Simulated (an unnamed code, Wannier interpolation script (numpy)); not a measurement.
# 1T PtTe2 monolayer: topological class of the filled bands

Do the filled bands of 1T PtTe2 monolayer carry a topological index?

Main program and level: unnamed code; PBE, plane waves, spinors with spin–orbit coupling.

### 1. Starting point

The cell holds 3 atoms: 1 Pt and 2 Te. Its edges and angles: a = 3.759 Å, b = 3.759 Å, c = 16.160 Å, α = 90.0°, β = 90.0°, γ = 120.0°. own sheet built from covalent radii, 13 A of vacuum; start for a relaxation. Vacuum lies along c.

Structure file:

```cif
data_structure
_symmetry_space_group_name_H-M 'P 1'
_symmetry_Int_Tables_number 1
_cell_length_a 3.7593
_cell_length_b 3.7593
_cell_length_c 16.1600
_cell_angle_alpha 90.000
_cell_angle_beta 90.000
_cell_angle_gamma 120.000
_cell_volume 197.78
loop_
_atom_site_label
_atom_site_type_symbol
_atom_site_fract_x
_atom_site_fract_y
_atom_site_fract_z
_atom_site_occupancy
Pt1 Pt 0.00000 0.00000 0.50000 1
Te2 Te 0.33333 0.66667 0.59783 1
Te3 Te 0.66667 0.33333 0.40217 1
```

 

### 2. Coarse relaxation

The built sheet is only a guess, so atoms and in-plane cell are relaxed first, cheaply: no spin–orbit coupling and a coarse mesh. The height of the cell is held.

input.yaml reads:

```yaml
crystal:
  lattice:
    - [3.75928, 0.0, 0.0]
    - [-1.87964, 3.255632, 0.0]
    - [0.0, 0.0, 16.16]
  atoms:
    - { symbol: Pt, position: [0.0, 0.0, 0.5] }
    - { symbol: Te, position: [0.33333333, 0.66666667, 0.59783434] }
    - { symbol: Te, position: [0.66666667, 0.33333333, 0.40216566] }
kpoints:
  mp_grid: { grid: [5, 5, 1] }
scf:
  occupations: { method: fermi_dirac, width: 0.05 }
  max_iter: 100
  lower_state_search: "off"
hamiltonian:
  xc: pbe
  pseudopotentials: { kind: paw, paw: { folder: soft_1 } }
relax:
  adjacent_minimum: "off"
  f_tol: 0.05
  max_steps: 40
  cell: { fix: [c, alpha, beta] }
```

On the command line:

```sh
dft run input.yaml --threads 4 --pin off --max-ram 10240MiB --backend cpu --events-out ev --progress --plain --runs-dir out
```

Numbers of over 12 decimals in the logs are rounded to 6 here.

Output:

```text
Engine: dft, aarch64-unknown-linux-gnu
Pseudopotentials: kind: paw
Pseudopotential: Pt, paw, valence charge 18, recommended cutoff 420 eV (normal), soft_1/Pt.paw
Pseudopotential: Te, paw, valence charge 16, recommended cutoff 420 eV (normal), soft_1/Te.paw
Functional definition: PBE
  parameter kappa = 0.804
  parameter beta = 0.066725
  exchange = pbe_x(kappa = kappa, mu = beta*pi^2/3)
[...]
F+E_penalty+E_count = -26485.85305477 eV   max|allowed force component| = 4.339e-2 eV/Å   (the final SCF, on the basis selected at the relaxed cell)
  cell:  # Å, volume = 226.6964 Å³
    - [4.024726, 0.0, 0]
    - [-2.012363, 3.485515, 0]
    - [0, 0, 16.16]
  atoms:
    - { symbol: Pt, position: [0, 0, 0.5] }
    - { symbol: Te, position: [0.333333, 0.666667, 0.586252] }
    - { symbol: Te, position: [0.666667, 0.333333, 0.413748] }
[key lines of the parts left out:]
SCF converged after 7 iterations
Free energy (F): -26485.853055 eV
Fermi energy:    1.438051 eV
P = ⅓ Tr σ = -0.0279 GPa (-0.279 kbar)
```

Elapsed: 7.5 s, on 4 threads of Arm Neoverse V1, shared host; peak memory 0.47 GiB; 14 s of CPU time.

The steps of the relaxation:

| step | energy less that of the first step (eV) | largest force component (eV/Å) | pressure (GPa) | volume (Å³) |
| --- | --- | --- | --- | --- |
| 1 | 0.0000 | 0.2548 | 1.60 | 197.78 |
| 2 | -0.3051 | 0.0356 | 0.75 | 217.56 |
| 3 | -0.3285 | 0.1084 | -0.57 | 232.51 |
| 4 | -0.3383 | 0.1381 | 0.19 | 227.62 |
| 5 | -0.3399 | 0.0423 | -0.03 | 226.70 |
| 6* | -0.3424 | 0.0434 | -0.03 | 226.70 |

Relaxation steps marked * repeat the geometry before them on a plane-wave basis chosen anew for their cell, so energy and pressure can jump there.

Forces are held to the 12 operations that the run works with; a distortion that breaks them can't arise in this run.

| cell as run | before | after | change |
| --- | --- | --- | --- |
| a (Å) | 3.759 | 4.025 | +7.1 % |
| b (Å) | 3.759 | 4.025 | +7.1 % |

The atoms that moved most (Å, along periodic axes as changes of fractional coordinates times the final cell, across vacuum about the mean position):

| atom | dx | dy | dz | length |
| --- | --- | --- | --- | --- |
| Te3 | 0.000 | 0.000 | 0.187 | 0.187 |
| Te2 | 0.000 | 0.000 | -0.187 | 0.187 |

Final coordinates:

```xyz
3
Lattice="4.0247 0.0000 0.0000 -2.0124 3.4855 0.0000 0.0000 0.0000 16.1600" Properties=species:S:1:pos:R:3
Pt    0.0000    0.0000    8.0800
Te    0.0000    2.3237    9.4738
Te    2.0124    1.1618    6.6862
```

### 3. Relaxation

A finer mesh and a tighter force limit carry the relaxation on; a new start also renews the basis for the changed cell.

input.yaml, the sections that differ from step 2:

```yaml
crystal:
  lattice:
    - [4.0247258603, 0.0, 0.0]
    - [-2.0123629302, 3.4855148383, 0.0]
    - [0.0, 0.0, 16.16]
  atoms:
    - { symbol: Pt, position: [0.0, 0.0, 0.5] }
    - { symbol: Te, position: [0.3333333333, 0.6666666667, 0.5862516748] }
    - { symbol: Te, position: [0.6666666667, 0.3333333333, 0.4137483252] }
kpoints:
  mp_grid: { grid: [7, 7, 1] }
relax:
  adjacent_minimum: "off"
  f_tol: 0.01
  max_steps: 60
  cell: { fix: [c, alpha, beta] }
# scf, hamiltonian: as in step 2
```

Output:

```text
[...]
Crystal: 3 atoms, lattice volume = 226.696 Å³
Basis set: ecut = 420 eV, 4447 PW (Γ), exchange–correlation on 54×54×240 points (8 copies of the dense FFT grid, shifted against one another)
Bands: 30, of which v1, the nominal top of the filled ones, is band 25 counted from 1 (24 counted from 0)
Symmetry: 12 space group operations
[...]
k-points: 8 of 49
[...]
-0.000000       0.000000      -0.001663
  P = ⅓ Tr σ = -0.0048 GPa (-0.048 kbar)
--- Relaxed structure (3 steps of the walk, 2 accepted, 1 SCFs on fresh bases) ---
[...]
cell:  # Å, volume = 226.5869 Å³
    - [4.023754, 2.8860551188621565e-11, 0]
    - [-2.011877, 3.484673, 0]
    - [0, 0, 16.16]
  atoms:
    - { symbol: Pt, position: [0, 0, 0.500000] }
    - { symbol: Te, position: [0.333333, 0.666667, 0.585971] }
    - { symbol: Te, position: [0.666667, 0.333333, 0.414029] }
[key lines of the parts left out:]
SCF converged after 5 iterations
Free energy (F): -26485.907412 eV
Fermi energy:    1.468905 eV
```

Wall time 3.8 s (4 threads); peak memory 0.48 GiB.

Little changed from the start: no atom moved by 0.005 Å and no cell edge by 0.1 %.

The relaxations use PAW potentials, the runs below norm-conserving ones.

### 4. The state with spin–orbit coupling, the unnamed code

Spin–orbit coupling can change the order of the bands, so the run uses two-component states.

input.yaml reads:

```yaml
crystal:
  lattice:
    - [4.0237538138, 0.0, 0.0]
    - [-2.0118769069, 3.4846730213, 0.0]
    - [0.0, 0.0, 16.16]
  atoms:
    - { symbol: Pt, position: [0.0, 0.0, 0.5] }
    - { symbol: Te, position: [0.3333333333, 0.6666666667, 0.585971427] }
    - { symbol: Te, position: [0.6666666667, 0.3333333333, 0.414028573] }
kpoints:
  mp_grid: { grid: [6, 6, 1] }
  band_path:
    path:
      - [0.0, 0.0, 0.0]
      - [0.5, 0.0, 0.0]
      - [0.3333333333, 0.3333333333, 0.0]
      - [0.0, 0.0, 0.0]
    npoints: 15
scf:
  occupations: { method: fermi_dirac, width: 0.05 }
  n_extra_bands: 8
  max_iter: 120
  lower_state_search: "off"
hamiltonian:
  xc: pbe
  pseudopotentials: { kind: nc_fr }
magnetization:
  noncollinear: true
  spin_orbit: true
basis:
  ecutwfc: 910.0
output:
  write_bands: true
  eigenvalues: true
checkpoint:
  write: ck
```

Output:

```text
Warning: basis.ecutwfc = 910 eV is below the records' recommended 1142.878222 eV, and the density's cutoff is lower with it unless basis.ecutrho_ratio is high enough to keep the records' density cutoff: compare with a run at a higher cutoff
[...]
k-point 0: bands = [... 46 lower, 1.0674, 1.0674, 1.5527, 1.5527, 3.3605, 3.3605, 3.6088, 3.6088, ... 4 higher]
  k-point 1: bands = [... 46 lower, 0.8232, 0.8232, 1.1584, 1.1584, 2.1665, 2.1665, 3.2008, 3.2008, ... 4 higher]
  k-point 2: bands = [... 46 lower, -0.2780, -0.2780, 0.4389, 0.4389, 2.3569, 2.3569, 3.1721, 3.1721, ... 4 higher]
  k-point 6: bands = [... 46 lower, -0.4390, -0.4390, -0.3672, -0.3672, 2.2051, 2.2051, 2.2949, 2.2949, ... 4 higher]
[key lines of the parts left out:]
SCF converged after 9 iterations
Magnetization: |M| = 0.0000 μB,  M = (+0.0000, +0.0000, +0.0000) μB
Free energy (F): -9260.349639 eV
Fermi energy:    1.792771 eV
```

The job ended after 96 s (4 threads; peak memory 3 GiB; 6.3 min of CPU time).

Read from the output:

| Property | Result |
| --- | --- |
| Fermi energy | 1.793 eV |
| gap, the smaller of mesh and path | 0.384 eV |

The run, held to time reversal, converged; its Fermi energy lies at 1.79 eV on this program's zero.

The cutoff lies under the one recommended for these potentials, to save time; total energies need not be converged at it.

### 5. Topological invariants

The run restarts from the converged density, follows the filled states over planes of the zone, and reads parities where the symmetry of the state allows it.

input.yaml, the sections that differ from step 4:

```yaml
kpoints:
  mp_grid: { grid: [6, 6, 1] }
checkpoint:
  read: ck
output:
  topological_invariants: true
# crystal, scf, hamiltonian, magnetization, basis: as in step 4
```

Output:

```text
[...]
Crystal: 3 atoms, lattice volume = 226.587 Å³
Basis set: ecut = 910 eV, 14107 PW (Γ)
Bands: 58, of which v1, the nominal top of the filled ones, is band 50 counted from 1 (49 counted from 0)
Symmetry: 12 space group operations + 12 with time reversal
[...]
k-points: 7 of 36
[...]
--- Topological invariants of the lowest 50 bands, as many as the electrons (of this functional, at the state reached) ---
  two sampled axes: the sheet's index is ν = 0
  bands 50 and 51 are separated throughout the plane, as estimated from the states at the SCF's k-points
  smallest direct gap kept (no minimum is searched for): 0.8482 eV, known to 1.5e-3 eV, at k = (0.2083, 0.7917, 0.0000) in reciprocal vectors
  plane       ν
  k3 = 0      0
[key lines of the parts left out:]
Converged-ψ floor refinement (derivative, response, wavefunction or occupation consumer): ⟨swp⟩=7.3  Hψ=1776  notcnv=0
SCF converged after 3 iterations
Magnetization: |M| = 0.0000 μB,  M = (+0.0000, +0.0000, +0.0000) μB
Free energy (F): -9260.349639 eV
Fermi energy:    1.792752 eV
```

Run time: 73 s. Hardware: 4 threads; peak memory 2.2 GiB.

Planes of the zone:

| normal | place | result |
| --- | --- | --- |
| b3 | centre | ν = 0 |

Odd-parity filled bands at the time-reversal-invariant points:

| k | odd bands |
| --- | --- |
| (0.0, 0.0, 0.0) | 24 |
| (0.0, 0.5, 0.0) | 24 |
| (0.5, 0.0, 0.0) | 24 |
| (0.5, 0.5, 0.0) | 24 |

The Z₂ index is 0: no edge states are protected by time reversal.

### 6. Summary of results

* direct gap between filled and empty bands: open
* Z₂ index of the sheet: 0

What this shows: The Z₂ index is 0: no edge states are protected by time reversal.

[Logs and program files are shortened in this print: banners, set-up blocks, solver, clock and traceback lines can be left out without a mark of their own.]

[Logs are printed without paths, hosts, clocks, repeated set-up lines and the standing remarks that a program may print on its own settings, such as how far it seeks lower states.]

[Hosts, paths, dates, database ids (printed as entryN), source tags and the programs' standing remarks are cut or masked in the printed files.]

[Where a cell is said to come from a database of computed structures, the database is the Materials Project.]

[Lattice constants of own cells that a recipe calls measured were typed without a cited source.]
